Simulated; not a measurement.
# Honeycomb InP monolayer in a perpendicular field, part 2 of 3

Wanted: the out-of-plane response of the honeycomb InP monolayer. A positive field points along +c.

Plane-wave DFT, PBE-D3(BJ), built-in PAW.

So far. Step 2 (Relaxing the slab): The lattice constant a goes from 4.250 to 4.203 Å.

### 3. Single point, field 0

A sawtooth potential applies the field, turning back in the middle of the vacuum. With the dipole correction the typed value is the field outside the slab. The induced dipole is small, so the SCF threshold is tight.

The cell differs from the one that the last finished run ended in (c 32.000 → 18.503 Å).

input.yaml reads:

```yaml
crystal:
  lattice:
    - [4.2030332324, 0.0, 0.0]
    - [-2.1015166162, 3.6399335522, 0.0]
    - [0.0, 0.0, 18.5031901273]
  atoms:
    - { symbol: P, position: [0.6666666667, 0.3333333333, 0.4864026116] }
    - { symbol: In, position: [0.3333333333, 0.6666666667, 0.5135973884] }
kpoints:
  mp_grid: { grid: [12, 12, 1] }
  band_path:
    path: [[0, 0, 0], [0.5, 0, 0], [0.33333333, 0.33333333, 0], [0, 0, 0]]
    npoints: 16
hamiltonian:
  xc: pbe
  dispersion: d3bj
scf:
  occupations: { method: fermi_dirac, width: 0.02585 }
  convergence: { dr2_threshold: 1.0e-10 }
efield:
  axis: 3
  dipole_correction: true
  ramp_position: 0.97
  ramp_width: 0.06
  amplitude: 0
output:
  dos: { projected: true, e_range: [-6, 5] }
  write_potential: true
  write_density: true
  volumetric_format: npy
  elf: true
```

Command:

```bash
$ dft run input.yaml --threads 2 --pin off --max-ram 3072MiB --backend cpu --events-out ev --progress --plain --runs-dir out
```

Numbers of over 12 decimals in the logs are rounded to 6 here.

The log of the run:

```text
[...]
Crystal: 2 atoms, lattice volume = 283.076 Å³
Basis set: ecut = 420 eV, 5443 PW (Γ)
Bands: 13, of which v1, the nominal top of the filled ones, is band 9 counted from 1 (8 counted from 0)
Symmetry: 6 space group operations
[...]
k-points: 19 of 144 (time reversal used)
[...]
SCF iter   1: F=—  HF=-6353.395346 eV  |F-HF|=—  |Δ(HF+E_count)|=         —  Δρ=1.88e-3  dr2=1.62e-2  ethr=1.77e-3  p=0.079 e·Å  D=5.06e-2 V/Å  ΔV_dip=-0.94 eV  dr2_dipole=7.75e-6  V_vac-E_F(+/−)=4.09/5.03 eV  ⟨swp⟩=8.6  Hψ=1996  notcnv=0
efield: sawtooth ramp at fractional position 0.9700 (set: `efield.ramp_position`, or a place that a band, a saddle search or an elastic batch's reference lends), width 0.0600; the density the first Hamiltonian is built on has a dipole p = 0.079 e·Å; the dipole correction subtracts the counter field D = 5.06e-2 V/Å, which shifts the + side's vacuum level by -0.94 eV against the − side's; the planar-averaged density in the ramp window peaks in size at 7.0e-6 e/Å³
[...]
SCF iter   2: F=—  HF=-6353.395044 eV  |F-HF|=—  |Δ(HF+E_count)|=   3.02e-4  Δρ=6.71e-4  dr2=1.87e-3  ethr=8.99e-5  p=0.082 e·Å  D=5.22e-2 V/Å  ΔV_dip=-0.97 eV  dr2_dipole=7.75e-5  V_vac-E_F(+/−)=4.11/5.08 eV  ⟨swp⟩=3.3  Hψ=673  notcnv=0
[...]
SCF iter   9: F=-6353.396091 eV  HF=-6353.396091 eV  |F-HF|=1.37e-10  |Δ(HF+E_count)|=   2.26e-9  Δρ=1.58e-7  dr2=4.94e-11  ethr=1.00e-12  p=0.087 e·Å  D=5.54e-2 V/Å  ΔV_dip=-1.03 eV  dr2_dipole=5.21e-14  V_vac-E_F(+/−)=4.06/5.09 eV  ⟨swp⟩=6.0  Hψ=1007  notcnv=0
SCF 1 converged in 9 iterations: F = -6353.396091 eV  dr2 = 4.94e-11
[...]
NSCF: frozen V_eff on 49 k-points
efield: sawtooth ramp at fractional position 0.9700 (kept from the solve that this one continues, or follows in the run), width 0.0600; the density the first Hamiltonian is built on has a dipole p = 0.087 e·Å; the dipole correction subtracts the counter field D = 5.54e-2 V/Å, which shifts the + side's vacuum level by -1.03 eV against the − side's; the planar-averaged density in the ramp window peaks in size at 7.8e-8 e/Å³
WARN: The output density's exchange-correlation potential varies sharply where the density is thin. Do not read a vacuum level from v_tot or v_xc, or from such a field of the output density. On a cell that repeats whose density bears no net charge and no dipole along the vacuum's axis use v_es (v_loc + v_h of the components); under efield.dipole_correction with no amplitude use v_es + v_field, which holds any externa [...]
SCF converged after 9 iterations
Free energy (F): -6353.396091 eV
[...]
Internal energy: -6353.396091 eV  (E = F + TS)
E sigma→0 (E₀):  -6353.396091 eV
Fermi energy:    -2.482848 eV
Dipole field:    D = 0.055410 V/Å  (p = 0.086681 e·Å, saw-weighted, corrected)
Work function:   Φ+ = 4.0634 eV   Φ− = 5.0886 eV
Levels:          The Fermi level and band energies are counted from a zero that moves with the ramp; work functions are not
[...]
--- Band table (eV; the first three rows and the last of 19) ---
  k-point 0: bands = [... 5 lower, -13.1497, -5.0338, -3.2389, -3.2389, -1.9241, 0.4707, 1.9090, 1.9271]
  k-point 1: bands = [... 5 lower, -13.0903, -5.0469, -3.8410, -3.3579, -1.3707, 0.5475, 1.7954, 1.9826]
  k-point 2: bands = [... 5 lower, -12.9162, -5.4325, -4.3604, -3.6485, -0.7581, 0.6504, 1.7723, 2.1844]
  k-point 18: bands = [... 5 lower, -11.6068, -8.2068, -5.9259, -3.0633, -0.9150, 2.3520, 2.4285, 3.7320]
```

Elapsed: 8.6 s, on 2 threads of Arm Neoverse V2, shared host; peak memory 0.45 GiB; 17 s of CPU time.

Numbers from this step:

* gap on the k-mesh: 1.139 eV
* dipole along the normal: 0.08668 e·Å
* gap along the path: 1.139 eV
* smallest direct gap along the path: 1.315 eV
* step between the vacuum levels: -1.025 eV
* ionisation energy, upper face: 4.644 eV
* electron affinity, upper face: 3.505 eV
* ionisation energy, lower face: 5.669 eV
* gap, the smaller of path and mesh: 1.139 eV

Running mean over a fixed 2.5 Å (it still follows the layers) of the planar mean; the ramp of the sawtooth is left out. The electron's electrostatic potential energy less the Fermi level by z:

```
z (Å)  electron's electrostatic potential energy less the Fermi level (eV)
 2.81                                                                 5.09
 3.26                                                                 5.09
 3.70                                                                 5.09
 4.14                                                                 5.09
 4.59                                                                 5.09
 5.03                                                                 5.09
 5.48                                                                 5.08
 5.92                                                                 5.05
 6.37                                                                 4.97
 6.81                                                                 4.69
 7.25                                                                 3.75
 7.70                                                                 1.45
 8.14                                                                -1.66
 8.59                                                                -4.14
 9.03                                                                -5.51
 9.47                                                                -5.73
 9.92                                                                -4.72
10.36                                                                -2.22
10.81                                                                0.632
11.25                                                                 2.62
11.69                                                                 3.60
12.14                                                                 3.91
12.58                                                                 4.01
13.03                                                                 4.05
13.47                                                                 4.06
13.91                                                                 4.06
14.36                                                                 4.06
14.80                                                                 4.06
15.25                                                                 4.06
15.69                                                                 4.06
```

The density of states has structure finer than the step of the table below, so its rows give means over 0.2 eV, whole bins alone (the curve runs from -6 to 2.55 eV). Peaks (eV: height): -5.67: 8.13, -1.81: 7.93, -1.51: 10.3, -0.93: 3.44, 1.61: 6.21.

Table of density of states by energy, zero at the Fermi level of the run, which the smearing sets inside the gap; means over each step:

energy (eV), density of states (states/eV a cell) and a bar:
```
     -5.8        0.2 #
     -5.6        2.9 ###########################
     -5.4        1.1 ##########
     -5.2        0.8 ########
     -5.0        0.7 ######
     -4.8        0.5 #####
     -4.6        0.5 #####
     -4.4        0.4 ####
     -4.2        0.4 ###
     -4.0        0.3 ###
     -3.8        0.3 ###
     -3.6        0.3 ###
     -3.4        0.5 #####
     -3.2        0.9 ########
     -3.0        0.9 ########
     -2.8        1.1 ##########
     -2.6        1.1 ###########
     -2.4        0.9 #########
     -2.2        1.4 #############
     -2.0        1.5 ##############
     -1.8        2.9 ###########################
     -1.6        1.6 ###############
     -1.4        2.5 #######################
     -1.2        1.9 ##################
     -1.0        2.5 #######################
     -0.8        1.9 #################
     -0.6        0.6 #####
     -0.4        0.0 
     -0.2        0.0 
      0.0        0.0 
      0.2        0.0 
      0.4        0.0 
      0.6        0.0 
      0.8        0.1 #
      1.0        0.1 #
      1.2        0.2 ##
      1.4        0.4 ###
      1.6        3.2 ##############################
      1.8        2.8 ##########################
      2.0        2.6 ########################
      2.2        0.8 #######
      2.4        0.7 ######
```

Projected DOS per atom over height of the atomic layer and energy from the Fermi level. Layers: P In from below.

Values in states/eV, 22 rows by 2 columns, each cell a mean:
```
0.17 0.41
1.07 1.30
0.70 1.49
0.09 0.08
0.03 0.03
0.00 0.00
0.00 0.00
0.01 0.00
1.42 0.22
1.61 0.47
1.25 0.50
1.43 0.65
0.78 0.36
0.73 0.45
0.54 0.34
0.26 0.18
0.19 0.14
0.22 0.17
0.27 0.22
0.36 0.32
0.63 0.65
0.43 0.48
```
Columns: height of the atomic layer (Å) from 9 to 9.50; rows upwards: energy from the Fermi level (eV) from -5.96 to 2.5.

The electronic bands at the labelled points (eV, zero at the Fermi level of the run, which the smearing sets inside the gap):

```
  point  band 7  band 8  band 9  band 10  band 11  band 12  band 13
      Γ   -2.55   -0.76   -0.76     0.56     2.95     4.39     4.41
halfway   -3.87   -1.74   -1.51     1.91     2.98     4.52     5.03
      M   -5.73   -2.06   -0.93     1.44     2.24     5.53     6.23
halfway   -5.70   -2.86   -0.76     1.60     3.37     5.40     6.16
      K   -5.72   -3.44   -0.58     1.57     4.83     4.91     6.21
halfway   -4.21   -2.03   -1.56     2.24     3.57     4.14     4.91
      Γ   -2.55   -0.76   -0.76     0.56     2.95     4.39     4.41
```

The electronic bands as a text plot (rows in eV, shown from -5.7 to 4.4 only):

```
    4.2 |++++++++                    ++      ++++  ++++++++++++++
    3.8 |                           +            +++++
    3.3 |                          +                  ++++++
    2.9 |+++++++++++++            +                         +++++
    2.5 |             ++++++   +++
    2.1 |        ++++       +++                 ++++++++++
    1.7 |    ++++    ++++++++ ++++++++++++++++++          ++
    1.2 |   +                +                              +
    0.8 | ++                                                 +++
    0.4 |+                                                      +
    0.0 |
   -0.5 |                             ******
   -0.9 |******           ************      *****           *****
   -1.3 |  **  ***** *****                       ***     *** **
   -1.7 |    ************                           *********
   -2.1 |                ********                  ***
   -2.6 |******                  **             ***       *******
   -3.0 |      **                  **        ***         *
   -3.4 |        **                  ********          **
   -3.8 |          *                                  *
   -4.3 |           *                               **
   -4.7 |            *                           ***
   -5.1 |             ***                       *
   -5.5 |                ***********************
         Γ                   M           K                      Γ
```

ELF in the ca plane at fractional y = 0.333, with atoms of P within 0.2 Å of it. It is the smooth field of the valence electrons, not physical close to the nuclei.

Ten even steps from '0' (0.00) to '9' (0.91), each cell a mean:
```
00000000000000002467887754210000000000000000
00000000000000024789867875321000000000000000
00000000000000125899502776421000000000000000
00000000000000025799724876421000000000000000
00000000000000013689988875310000000000000000
00000000000000001245666543210000000000000000
00000000000000000011233332100000000000000000
00000000000000000001122222100000000000000000
00000000000000000123443332210000000000000000
```
Columns run along c (18.5 Å), rows up along a (4.2 Å). Atoms in or near the plane, at fractional coordinates: P at (0.49, 0.67).

Electrostatic potential energy in the ca plane at fractional y = 0.333, with atoms of P within 0.2 Å of it. With pseudopotentials it is smooth inside the atoms' cores, unlike the true potential.

Ten even steps from '0' (-15 eV) to '9' (2 eV), each cell a mean:
```
99999999999999999998645789999999999999999999
99999999999999999995000389999999999999999999
99999999999999999982000179999999999999999999
99999999999999999983000179999999999999999999
99999999999999999997201589999999999999999999
99999999999999999998766789999999999999999999
99999999999999999999865678999999999999999999
99999999999999999998865578899999999999999999
99999999999999999999876678999999999999999999
```
Columns run along c (18.5 Å; values clipped at the 3rd and 97th percentile), rows up along a (4.2 Å). Atoms in or near the plane, at fractional coordinates: P at (0.49, 0.67).

Valence density in the ca plane at fractional y = 0.333, with atoms of P within 0.2 Å of it. It is the smooth field of the valence electrons, not physical close to the nuclei.

Ten steps, logarithmic in the rise over the least value, from '0' (0.00 e/Å³) to '9' (0.62 e/Å³), each cell a mean:
```
00000000000000001357899864310000000000000000
00000000000000001368999975310000000000000000
00000000000000002479979975310000000000000000
00000000000000002479989975310000000000000000
00000000000000001358999875310000000000000000
00000000000000001246788764310000000000000000
00000000000000000134677764310000000000000000
00000000000000000124567764310000000000000000
00000000000000000135677764310000000000000000
```
Columns run along c (18.5 Å), rows up along a (4.2 Å). Atoms in or near the plane, at fractional coordinates: P at (0.49, 0.67).

The gap is 1.14 eV, with the valence edge 4.64 eV and the conduction edge 3.50 eV under the upper vacuum level.

### 4. Atoms held, field 0.1 V/Å

input.yaml, as its differences from that of step 3:

```diff
@@ -24,5 +24,4 @@
   ramp_width: 0.06
-  amplitude: 0
+  amplitude: 0.1
 output:
-  dos: { projected: true, e_range: [-6, 5] }
   write_potential: true
@@ -30,2 +29 @@
   volumetric_format: npy
-  elf: true
```

The log of the run:

```text
[...]
Crystal: 2 atoms, lattice volume = 283.076 Å³
Basis set: ecut = 420 eV, 5443 PW (Γ)
Bands: 13, of which v1, the nominal top of the filled ones, is band 9 counted from 1 (8 counted from 0)
Symmetry: 6 space group operations
[...]
k-points: 19 of 144 (time reversal used)
[...]
--- Band table (eV; the first three rows and the last of 19) ---
  k-point 0: bands = [... 5 lower, -13.1437, -5.0217, -3.2333, -3.2333, -1.9230, 0.5699, 1.9328, 1.9328]
  k-point 1: bands = [... 5 lower, -13.0843, -5.0346, -3.8372, -3.3522, -1.3665, 0.6429, 1.7947, 2.0299]
  k-point 2: bands = [... 5 lower, -12.9101, -5.4226, -4.3552, -3.6428, -0.7485, 0.7201, 1.8032, 2.2196]
  k-point 18: bands = [... 5 lower, -11.6002, -8.2010, -5.9201, -3.0597, -0.8951, 2.3806, 2.4246, 3.8027]
[key lines of the parts left out:]
SCF converged after 10 iterations
Free energy (F): -6353.406121 eV
Fermi energy:    -2.480468 eV
Dipole field:    D = 0.072817 V/Å  (p = 0.113914 e·Å, saw-weighted, corrected)
```

The job ended after 8.9 s (2 threads; peak memory 0.43 GiB; 18 s of CPU time).

The dipole is 0.114 e·Å, 0.0272 e·Å from its value without field, and the gap 1.137 eV.

(Part 2 of 3 ends here.)

[Logs are printed without paths, hosts, clocks, repeated set-up lines and the standing remarks that a program may print on its own settings, such as how far it seeks lower states.]

[Hosts, paths, dates, database ids (printed as entryN), source tags and the programs' standing remarks are cut or masked in the printed files.]

[Maps of the electrostatic potential energy from the program leave out the sawtooth potential of an applied field or a dipole correction, so their vacuum need not be flat; planar profiles and work functions include it.]

[The density of states shown here was stored with 400 of the rows of the run's finer table, so its peaks can read low, often by over a quarter, or be missed, and its means over a window can be off by a tenth or more.]
